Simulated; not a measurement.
**MnS (Fm-3m): electron–phonon coupling and resistivity**

The plan: relax MnS (Fm-3m), check its phonons, and, if the lattice is stable, compute its Eliashberg function and ρ(T).

Calculated with an electronic-structure code; DFT PBE, scalar-relativistic, plane waves, PAW; PAW set soft_1.

This is a report of a sequence of runs, with most program output left out.

## 1. The starting structure

It takes space group Fm-3m (No. 225, cubic). Conventional cell: a = 5.209 Å, b = 5.209 Å, c = 5.209 Å, α = 90.00°, β = 90.00°, γ = 90.00°. Nearest to Mn lie 6 S at 2.60 Å. Nearest to S lie 6 Mn at 2.60 Å. Farther neighbours and most contacts between anions are not listed.

## 2. Relaxation

Lattice constant and positions set the bands and the force constants, so the cell is relaxed first.

Contents of input.yaml:

```yaml
crystal:
  lattice:
    - [0.0, 2.6045, 2.6045]
    - [2.6045, 0.0, 2.6045]
    - [2.6045, 2.6045, 0.0]
  atoms:
    - { symbol: Mn, position: [0.0, 0.0, 0.0], spin: 4.6 }
    - { symbol: S, position: [0.5, 0.5, 0.5], spin: 0.15 }
kpoints:
  mp_grid: { grid: [10, 10, 10] }
hamiltonian:
  xc: pbe
  pseudopotentials: { kind: paw, paw: { folder: soft_1 } }
scf:
  occupations: { method: gaussian, width: 0.1 }
output:
  forces: true
  stress: true
  eigenvalues: true
  populations: true
magnetization:
  spin_polarized: true
relax:
  adjacent_minimum: "off"
  f_tol: 0.005
  max_steps: 80
  cell: { stress_tol: 0.05 }
```

On the command line:

```bash
$ dft run input.yaml --threads 8 --pin off --max-ram 20480MiB --backend cpu --events-out ev --progress --plain --runs-dir out
```

Run time: 2.7 s. Hardware: 8 threads of Arm Neoverse V2, shared host; peak memory 0.35 GiB.

The steps of the relaxation:

```csv
step,energy less that of the first step (eV),largest force component (eV/Å),pressure (GPa),volume (Å³)
1,0.0000,0.0000,-2.62,35.33
2,-0.0127,0.0000,-1.17,34.31
3,-0.0159,0.0000,0.02,33.53
4*,-0.0148,0.0000,0.04,33.53
```

Relaxation steps marked * repeat the geometry before them on a plane-wave basis chosen anew for their cell, so energy and pressure can jump there.

Forces are held to the 48 operations that the run works with; a distortion that breaks them can't arise in this run.

```
conventional cell, symmetrised  before  after  change
                         a (Å)   5.209  5.119  -1.7 %
                         b (Å)   5.209  5.119  -1.7 %
                         c (Å)   5.209  5.119  -1.7 %
              volume (Å³/atom)   17.67  16.77  -5.1 %
```

Final coordinates:

```xyz
2
Lattice="0.0000 2.5594 2.5594 2.5594 0.0000 2.5594 2.5594 2.5594 0.0000" Properties=species:S:1:pos:R:3 pbc="T T T"
Mn    0.0000    0.0000    0.0000
S     2.5594    2.5594    2.5594
```

Numbers from this step:

```
magnetization          : 4.587 μB
absolute magnetization : 4.587 μB
site moments           : 4.090, 0.1423 μB
pressure               : 0.03664 GPa
volume per atom        : 16.77 Å³/atom
metallic on mesh       : yes
gap on the k-mesh      : 0 eV
```

The largest force is now zero by symmetry and the largest stress component 0.037 GPa, small enough for phonons.

## 3. Phonons: q 2×2×2, k 6×6×6

Couplings are defined for a stable lattice alone, so phonons come first.

Contents of input.yaml:

```yaml
crystal:
  lattice:
    - [0.0, 2.5594052549, 2.5594052549]
    - [2.5594052549, 0.0, 2.5594052549]
    - [2.5594052549, 2.5594052549, 0.0]
  atoms:
    - { symbol: Mn, position: [0.0, 0.0, 0.0], spin: 4.5 }
    - { symbol: S, position: [0.5, 0.5, 0.5], spin: 0.16 }
kpoints:
  mp_grid: { grid: [6, 6, 6] }
hamiltonian:
  xc: pbe
  pseudopotentials: { kind: paw, paw: { folder: soft_1 } }
scf:
  occupations: { method: gaussian, width: 0.15 }
output:
  eigenvalues: true
  populations: true
magnetization:
  spin_polarized: true
phonons:
  method: dfpt
  qmesh: [2, 2, 2]
  temperatures: { t_max: 1000, t_step: 50 }
  qpath:
    path:
      - [[0.0, 0.0, 0.0], [0.5, 0.0, 0.5], [0.625, 0.25, 0.625]]
      - [[0.375, 0.375, 0.75], [0.0, 0.0, 0.0], [0.5, 0.5, 0.5], [0.5, 0.25, 0.75], [0.5, 0.0, 0.5]]
    npoints: 10
```

The job ended after 6.2 s (8 threads; peak memory 0.69 GiB; 38 s of CPU time).

Numbers from this step:

```yaml
magnetization: 4.532 μB
absolute_magnetization: 4.532 μB
site_moments: 4.062, 0.1232 μB
zero_point_energy: 0.06399 eV/cell
share_of_imaginary_modes_in_the_plain_interpolation_between_solved_wavevectors: 0
highest_frequency_solved_or_plainly_interpolated: 273.4 cm⁻¹
debye_temperature_second_moment: 339 K
```

Solved on the 2×2×2 mesh alone; all other wavevectors are interpolated. The phonon branches at the labelled points (cm⁻¹):

| point | branch 1 | branch 2 | branch 3 | branch 4 | branch 5 | branch 6 |
| --- | --- | --- | --- | --- | --- | --- |
| Γ | 0 | 0 | 0 | 215 | 215 | 215 |
| halfway | 75 | 75 | 141 | 217 | 224 | 224 |
| X | 92 | 92 | 118 | 241 | 241 | 273 |
| halfway | 95 | 108 | 120 | 234 | 243 | 270 |
| U | 104 | 121 | 138 | 216 | 246 | 260 |
| jump to K | 104 | 121 | 138 | 216 | 246 | 260 |
| halfway | 86 | 99 | 157 | 178 | 226 | 236 |
| Γ | 0 | 0 | 0 | 215 | 215 | 215 |
| halfway | 76 | 76 | 142 | 197 | 197 | 242 |
| L | 133 | 133 | 160 | 160 | 200 | 267 |
| halfway | 119 | 121 | 165 | 189 | 221 | 262 |
| W | 116 | 116 | 142 | 215 | 253 | 253 |
| halfway | 101 | 116 | 120 | 230 | 244 | 266 |
| X | 92 | 92 | 118 | 241 | 241 | 273 |

Lowest modes at the softest wavevector of the mesh. Modes at q = (0.500, 0.000, 0.500), with each element's share of the kinetic energy:

```csv
mode,frequency (cm⁻¹),Mn %,S %
1,91.9,81,19
2,91.9,81,19
3,118.3,93,7
4,241.1,19,81
5,241.1,19,81
6,273.4,7,93
```

Displacements in mode 2 (91.9 cm⁻¹), the largest set to 1, in the home cell:
```
Mn1  0.00  0.00  1.00
S2   0.00  0.00 -0.62
```

Displacements in mode 3 (118.3 cm⁻¹), the largest set to 1, in the home cell:
```
Mn1 0.00 1.00 0.00
S2  0.00 0.37 0.00
```

Among the solved wavevectors the lowest mode, translations apart, is 91.9 cm⁻¹, so these are real on this k mesh.

## 4. Electron–phonon run: q 2×2×2, k 6×6×6, scattering 8×8×8

The cheapest meshes give a first estimate and the cost of a run.

input.yaml: that of step 3 with these lines changed.

```diff
@@ -29 +29,5 @@
     npoints: 10
+  electrical_resistivity:
+    mesh: [8, 8, 8]
+    temperatures: [20.0, 50.0, 77.0, 100.0, 150.0, 200.0, 300.0, 400.0, 600.0, 800.0]
+  electron_occupations: "off"
```

Wall time 13 s (8 threads); peak memory 0.69 GiB; 75 s of CPU time.

This step gave:

- resistivity at 300 K: 21.68 μΩ cm
- resistivity times mean free path: 12.61, 12.61, 12.61 × 10⁻¹⁶ Ω m² (xx, yy, zz)
- coupling λ by branch: 0.058, 0.0696, 0.0965, 0.0608, 0.0339, 0.0425 (branches by rank of frequency)
- coupling constant λ, spin up: 0.3934
- coupling constant λ, spin down: 0.3293
- log mean phonon energy ħω_log, spin up: 17.79 meV
- log mean phonon energy ħω_log, spin down: 18.63 meV
- density of states at the Fermi level, spin up: 0.4639 states/eV a spin and cell
- density of states at the Fermi level, spin down: 0.4705 states/eV a spin and cell
- transport coupling constant λ_tr, spin up: 0.4566, 0.4566, 0.4566 (xx, yy, zz)
- transport coupling constant λ_tr, spin down: 0.4092, 0.4092, 0.4092 (xx, yy, zz)
- Drude plasma energy, spin up: 3.775, 3.775, 3.775 eV (xx, yy, zz)
- Drude plasma energy, spin down: 2.905, 2.905, 2.905 eV (xx, yy, zz)

One curve a spin channel. The Eliashberg function α²F by phonon energy:

| phonon energy (meV) | α²F up | α²F tr up | α²F down | α²F tr down |
| --- | --- | --- | --- | --- |
| 1 | 0 | 0 | 0 | 0 |
| 2 | 1.0e-4 | 1.0e-4 | 4.9e-6 | 0 |
| 3 | 5.8e-4 | 2.8e-4 | 2.0e-4 | 8.3e-5 |
| 4 | 0.00190 | 9.2e-4 | 7.2e-4 | 1.6e-4 |
| 5 | 0.00639 | 0.00319 | 0.00223 | 5.8e-4 |
| 6 | 0.0104 | 0.00697 | 0.00366 | 0.00125 |
| 7 | 0.0146 | 0.0122 | 0.00546 | 0.00276 |
| 8 | 0.0207 | 0.0205 | 0.00840 | 0.00550 |
| 9 | 0.0316 | 0.0343 | 0.0143 | 0.0111 |
| 10 | 0.0419 | 0.0459 | 0.0238 | 0.0197 |
| 11 | 0.0602 | 0.0640 | 0.0378 | 0.0341 |
| 12 | 0.158 | 0.126 | 0.0667 | 0.0614 |
| 13 | 0.205 | 0.185 | 0.101 | 0.0961 |
| 14 | 0.257 | 0.247 | 0.156 | 0.170 |
| 15 | 0.348 | 0.308 | 0.260 | 0.335 |
| 16 | 0.0829 | 0.0722 | 0.100 | 0.122 |
| 17 | 0.0771 | 0.0667 | 0.150 | 0.190 |
| 18 | 0.0959 | 0.103 | 0.288 | 0.425 |
| 19 | 0.0717 | 0.0916 | 0.244 | 0.380 |
| 20 | 0.136 | 0.220 | 0.303 | 0.477 |
| 21 | 0.0264 | 0.0496 | 0.0228 | 0.0372 |
| 22 | 0.0449 | 0.0772 | 0.0628 | 0.106 |
| 23 | 0.146 | 0.237 | 0.143 | 0.212 |
| 24 | 0.175 | 0.269 | 0.134 | 0.170 |
| 25 | 0.205 | 0.301 | 0.166 | 0.220 |
| 26 | 0.218 | 0.291 | 0.135 | 0.151 |
| 27 | 0.201 | 0.249 | 0.118 | 0.126 |
| 28 | 0.226 | 0.272 | 0.142 | 0.142 |
| 29 | 0.238 | 0.312 | 0.154 | 0.158 |
| 30 | 0.305 | 0.407 | 0.213 | 0.210 |
| 31 | 0.179 | 0.280 | 0.0987 | 0.122 |
| 32 | 0.305 | 0.465 | 0.167 | 0.197 |
| 33 | 0.0261 | 0.0208 | 0.0236 | 0.0274 |

By its own test the run is not converged in the mesh. λ = 0.361 and 21.7 μΩ cm at 300 K. The run's own test puts 26 % between its two finest meshes on the component of the resistivity at 300 K that moves most, so it is not converged. By the run's own test λ of one spin channel moves by 43 % between its two finest scattering meshes.

## 5. Coupling and resistivity: q 2×2×2, k 8×8×8, scattering 12×12×12

The next rung changes the k mesh of the density and its response; the scattering mesh, which samples the Fermi surface.

input.yaml: that of step 4 with these lines changed.

```diff
@@ -9,3 +9,3 @@
 kpoints:
-  mp_grid: { grid: [6, 6, 6] }
+  mp_grid: { grid: [8, 8, 8] }
 hamiltonian:
@@ -30,4 +30,3 @@
   electrical_resistivity:
-    mesh: [8, 8, 8]
+    mesh: [12, 12, 12]
     temperatures: [20.0, 50.0, 77.0, 100.0, 150.0, 200.0, 300.0, 400.0, 600.0, 800.0]
-  electron_occupations: "off"
```

It took 24 s on 8 threads; peak memory 0.74 GiB.

This step gave:

- magnetization: 4.603 μB
- absolute magnetization: 4.603 μB
- site moments: 4.102, 0.1409 μB
- zero point energy: 0.06455 eV/cell
- highest frequency, solved or plainly interpolated: 273.6 cm⁻¹
- Debye temperature (second moment): 341 K
- resistivity at 300 K: 21.28 μΩ cm
- resistivity times mean free path: 11.75, 11.75, 11.75 × 10⁻¹⁶ Ω m² (xx, yy, zz)
- coupling λ by branch: 0.065, 0.0779, 0.0957, 0.0617, 0.0381, 0.0441 (branches by rank of frequency)
- coupling constant λ, spin up: 0.4313
- coupling constant λ, spin down: 0.3283
- log mean phonon energy ħω_log, spin up: 17.53 meV
- log mean phonon energy ħω_log, spin down: 18.92 meV
- density of states at the Fermi level, spin up: 0.5199 states/eV a spin and cell
- density of states at the Fermi level, spin down: 0.4684 states/eV a spin and cell
- transport coupling constant λ_tr, spin up: 0.4857, 0.4857, 0.4857 (xx, yy, zz)

Resistivity, by row:

| T (K) | ρ_xx (μΩ cm) | ρ_yy | ρ_zz | ρ by Ziman's lowest order, mean | ρ by relaxation times, mean | within 2 % of the coarser mesh |
| --- | --- | --- | --- | --- | --- | --- |
| 20 | 0.01123 | 0.01123 | 0.01123 | 0.02326 | 0.01451 | no |
| 50 | 0.7031 | 0.7031 | 0.7031 | 0.9958 | 0.7248 | yes |
| 77 | 2.425 | 2.425 | 2.425 | 2.919 | 2.318 | no |
| 100 | 4.351 | 4.351 | 4.351 | 4.863 | 4.004 | no |
| 150 | 8.822 | 8.822 | 8.822 | 9.225 | 7.839 | no |
| 200 | 13.13 | 13.13 | 13.13 | 13.48 | 11.55 | no |
| 300 | 21.28 | 21.28 | 21.28 | 21.68 | 18.6 | no |
| 400 | 29.13 | 29.13 | 29.13 | 29.7 | 25.42 | no |
| 600 | 44.55 | 44.55 | 44.55 | 45.7 | 38.83 | no |
| 800 | 59.89 | 59.89 | 59.89 | 62.05 | 52.21 | no |

By its own test the run is not converged in the mesh. λ = 0.382 and 21.3 μΩ cm at 300 K, against 0.361 and 21.7 in the run with q 2×2×2, k 6×6×6, scattering 8×8×8 (+5.9 % and -1.8 %). The run's own test puts 8 % between its two finest meshes on the component of the resistivity at 300 K that moves most, more than that change. By the run's own test λ of one spin channel moves by 24 % between its two finest scattering meshes.

## 6. Resistivity: finite displacements, step 0.02 Å

Finite displacements in a supercell are the other road to force constants and couplings; here with the base functional.

This step: DFT PBE, scalar-relativistic, plane waves, PAW.

input.yaml: that of step 5 with these lines changed.

```diff
@@ -9,3 +9,3 @@
 kpoints:
-  mp_grid: { grid: [8, 8, 8] }
+  mp_grid: { grid: [6, 6, 6] }
 hamiltonian:
@@ -21,4 +21,4 @@
 phonons:
-  method: dfpt
-  qmesh: [2, 2, 2]
+  method: fd
+  supercell: [2, 2, 2]
   temperatures: { t_max: 1000, t_step: 50 }
@@ -30,3 +30,5 @@
   electrical_resistivity:
-    mesh: [12, 12, 12]
+    mesh: [8, 8, 8]
     temperatures: [20.0, 50.0, 77.0, 100.0, 150.0, 200.0, 300.0, 400.0, 600.0, 800.0]
+  electron_occupations: "off"
+  amplitude: 0.02
```

It took 0.02 s on 8 threads; peak memory 0.032 GiB.

The input was rejected at the start.

The program's message: “Error: output.populations / output.dos.projected / output.hubbard with phonons.supercell: <of several cells> / phonons.qmesh / phonons.qpoints under method: fd — a phonon run's outputs are those of it …”

## 7. Resistivity: scattering mesh 20×20×20

The next rung changes the scattering mesh, which samples the Fermi surface.

This step: DFT PBE, scalar-relativistic, plane waves, PAW; PAW set soft_1.

input.yaml, the sections that differ from step 6:

```yaml
kpoints:
  mp_grid: { grid: [8, 8, 8] }
phonons:
  method: dfpt
  qmesh: [2, 2, 2]
  temperatures: { t_max: 1000, t_step: 50 }
  qpath:
    path:
      - [[0.0, 0.0, 0.0], [0.5, 0.0, 0.5], [0.625, 0.25, 0.625]]
      - [[0.375, 0.375, 0.75], [0.0, 0.0, 0.0], [0.5, 0.5, 0.5], [0.5, 0.25, 0.75], [0.5, 0.0, 0.5]]
    npoints: 10
  electrical_resistivity:
    mesh: [20, 20, 20]
    temperatures: [20.0, 50.0, 77.0, 100.0, 150.0, 200.0, 300.0, 400.0, 600.0, 800.0]
# crystal, hamiltonian, scf, output, magnetization: as in step 6
```

It took 46 s on 8 threads; peak memory 2.1 GiB.

Numbers from this step:

```yaml
resistivity_at_300_k: 20.74 μΩ cm
resistivity_times_mean_free_path: 11.85, 11.85, 11.85 × 10⁻¹⁶ Ω m² (xx, yy, zz)
coupling_lambda_by_branch: 0.0598, 0.0751, 0.0964, 0.0606, 0.0374, 0.0435 (branches by rank of frequency)
coupling_constant_lambda_spin_up: 0.4088
coupling_constant_lambda_spin_down: 0.3346
log_mean_phonon_energy_omega_log_spin_down: 18.97 meV
density_of_states_at_the_fermi_level_spin_up: 0.4926 states/eV a spin and cell
density_of_states_at_the_fermi_level_spin_down: 0.4665 states/eV a spin and cell
transport_coupling_constant_lambda_tr_spin_up: 0.4589, 0.4589, 0.4589 (xx, yy, zz)
transport_coupling_constant_lambda_tr_spin_down: 0.4137, 0.4137, 0.4137 (xx, yy, zz)
drude_plasma_energy_spin_up: 3.881, 3.881, 3.881 eV (xx, yy, zz)
drude_plasma_energy_spin_down: 2.977, 2.977, 2.977 eV (xx, yy, zz)
```

One curve a spin channel. Table of Eliashberg function α²F by phonon energy:

```csv
phonon energy (meV),α²F up,α²F tr up,α²F down,α²F tr down
2.5,0.00109,2.0e-4,3.9e-4,0
5.0,0.00589,0.00316,0.00217,3.4e-4
7.5,0.0194,0.0198,0.00682,0.00270
10.0,0.0395,0.0447,0.0203,0.0154
12.5,0.201,0.180,0.0762,0.0695
15.0,0.203,0.216,0.176,0.247
17.5,0.0669,0.0638,0.180,0.244
20.0,0.0653,0.0856,0.218,0.358
22.5,0.0555,0.0843,0.121,0.197
25.0,0.196,0.290,0.145,0.175
27.5,0.271,0.348,0.140,0.134
30.0,0.305,0.444,0.202,0.197
32.5,0.230,0.330,0.160,0.200
```

Resistivity, by row:

```
T (K)  ρ_xx (μΩ cm)     ρ_yy     ρ_zz  ρ by Ziman's lowest order, mean  ρ by relaxation times, mean  within 2 % of the coarser mesh
   20       0.01113  0.01113  0.01113                          0.02243                      0.01594                              no
   50         0.681    0.681    0.681                           0.9626                       0.7074                              no
   77         2.344    2.344    2.344                            2.823                        2.251                             yes
  100          4.21     4.21     4.21                            4.708                        3.883                             yes
  150         8.558    8.558    8.558                            8.947                        7.606                             yes
  200         12.76    12.76    12.76                            13.09                        11.21                             yes
  300         20.74    20.74    20.74                            21.13                        18.11                             yes
  400         28.47    28.47    28.47                            29.02                        24.81                             yes
  600         43.73    43.73    43.73                            44.88                        38.07                             yes
  800         58.97    58.97    58.97                            61.14                        51.35                             yes
```

By its own test the run is not converged in the mesh. λ = 0.373 and 20.7 μΩ cm at 300 K, against 0.382 and 21.3 in the run with q 2×2×2, k 8×8×8, scattering 12×12×12 (-2.6 % and -2.5 %).

## 8. Resistivity: q 3×3×3, k 9×9×9, scattering 16×16×16

The next rung changes the q mesh, which sets the reach of the force constants and couplings; the k mesh of the density and its response; the scattering mesh, which samples the Fermi surface.

input.yaml: that of step 7 with these lines changed.

```diff
@@ -9,3 +9,3 @@
 kpoints:
-  mp_grid: { grid: [8, 8, 8] }
+  mp_grid: { grid: [9, 9, 9] }
 hamiltonian:
@@ -22,3 +22,3 @@
   method: dfpt
-  qmesh: [2, 2, 2]
+  qmesh: [3, 3, 3]
   temperatures: { t_max: 1000, t_step: 50 }
@@ -30,3 +30,3 @@
   electrical_resistivity:
-    mesh: [20, 20, 20]
+    mesh: [16, 16, 16]
     temperatures: [20.0, 50.0, 77.0, 100.0, 150.0, 200.0, 300.0, 400.0, 600.0, 800.0]
```

The job ended after 60 s (8 threads; peak memory 1.3 GiB; 7.1 min of CPU time).

This step gave:

```
magnetization                                     : 4.571 μB
absolute magnetization                            : 4.571 μB
site moments                                      : 4.082, 0.1361 μB
zero point energy                                 : 0.06345 eV/cell
highest frequency, solved or plainly interpolated : 279.1 cm⁻¹
Debye temperature (second moment)                 : 336 K
resistivity at 300 K                              : 22.01 μΩ cm
resistivity times mean free path                  : 11.99, 11.99, 11.99 × 10⁻¹⁶ Ω m² (xx, yy, zz)
coupling λ by branch                              : 0.0666, 0.0807, 0.102, 0.0612, 0.0361, 0.041 (branches by rank of frequency)
coupling constant λ, spin up                      : 0.416
coupling constant λ, spin down                    : 0.358
log mean phonon energy ħω_log, spin up            : 16.8 meV
log mean phonon energy ħω_log, spin down          : 17.98 meV
density of states at the Fermi level, spin up     : 0.4848 states/eV a spin and cell
density of states at the Fermi level, spin down   : 0.4682 states/eV a spin and cell
transport coupling constant λ_tr, spin up         : 0.4744, 0.4744, 0.4744 (xx, yy, zz)
```

One curve a spin channel. Table of Eliashberg function α²F by phonon energy:

| phonon energy (meV) | α²F up | α²F tr up | α²F down | α²F tr down |
| --- | --- | --- | --- | --- |
| 2 | 3.9e-4 | 1.0e-4 | 1.9e-4 | 0 |
| 4 | 0.00486 | 0.00221 | 0.00212 | 3.6e-4 |
| 6 | 0.0154 | 0.0123 | 0.00705 | 0.00245 |
| 8 | 0.0317 | 0.0318 | 0.0168 | 0.00998 |
| 10 | 0.0582 | 0.0621 | 0.0361 | 0.0308 |
| 12 | 0.144 | 0.137 | 0.0694 | 0.0654 |
| 14 | 0.261 | 0.253 | 0.142 | 0.136 |
| 16 | 0.104 | 0.109 | 0.163 | 0.231 |
| 18 | 0.0806 | 0.0908 | 0.223 | 0.299 |
| 20 | 0.0919 | 0.139 | 0.218 | 0.359 |
| 22 | 0.0863 | 0.139 | 0.115 | 0.167 |
| 24 | 0.158 | 0.242 | 0.118 | 0.137 |
| 26 | 0.174 | 0.235 | 0.107 | 0.112 |
| 28 | 0.227 | 0.287 | 0.131 | 0.125 |
| 30 | 0.292 | 0.397 | 0.206 | 0.200 |
| 32 | 0.200 | 0.279 | 0.132 | 0.157 |
| 34 | 0.0172 | 0.00899 | 0.0156 | 0.0169 |

Resistivity, by row:

| T (K) | ρ_xx (μΩ cm) | ρ_yy | ρ_zz | ρ by Ziman's lowest order, mean | ρ by relaxation times, mean | within 2 % of the coarser mesh |
| --- | --- | --- | --- | --- | --- | --- |
| 20 | 0.01764 | 0.01764 | 0.01764 | 0.03204 | 0.02529 | no |
| 50 | 0.7909 | 0.7909 | 0.7909 | 1.1 | 0.8196 | no |
| 77 | 2.625 | 2.625 | 2.625 | 3.123 | 2.496 | yes |
| 100 | 4.628 | 4.628 | 4.628 | 5.13 | 4.232 | yes |
| 150 | 9.207 | 9.207 | 9.207 | 9.602 | 8.143 | yes |
| 200 | 13.62 | 13.62 | 13.62 | 13.97 | 11.93 | yes |
| 300 | 22.01 | 22.01 | 22.01 | 22.44 | 19.17 | yes |
| 400 | 30.16 | 30.16 | 30.16 | 30.79 | 26.24 | yes |
| 600 | 46.25 | 46.25 | 46.25 | 47.53 | 40.21 | yes |
| 800 | 62.3 | 62.3 | 62.3 | 64.63 | 54.18 | yes |

By its own test the run is not converged in the mesh. λ = 0.388 and 22.0 μΩ cm at 300 K, against 0.382 and 21.3 in the run with q 2×2×2, k 8×8×8, scattering 12×12×12 (+1.3 % and +3.4 %).

(Continued in part 2 of 2.)

[Logs are printed without paths, hosts, clocks, repeated set-up lines and the standing remarks that a program may print on its own settings, such as how far it seeks lower states.]

[Hosts, paths, dates, database ids (printed as entryN), source tags and the programs' standing remarks are cut or masked in the printed files.]
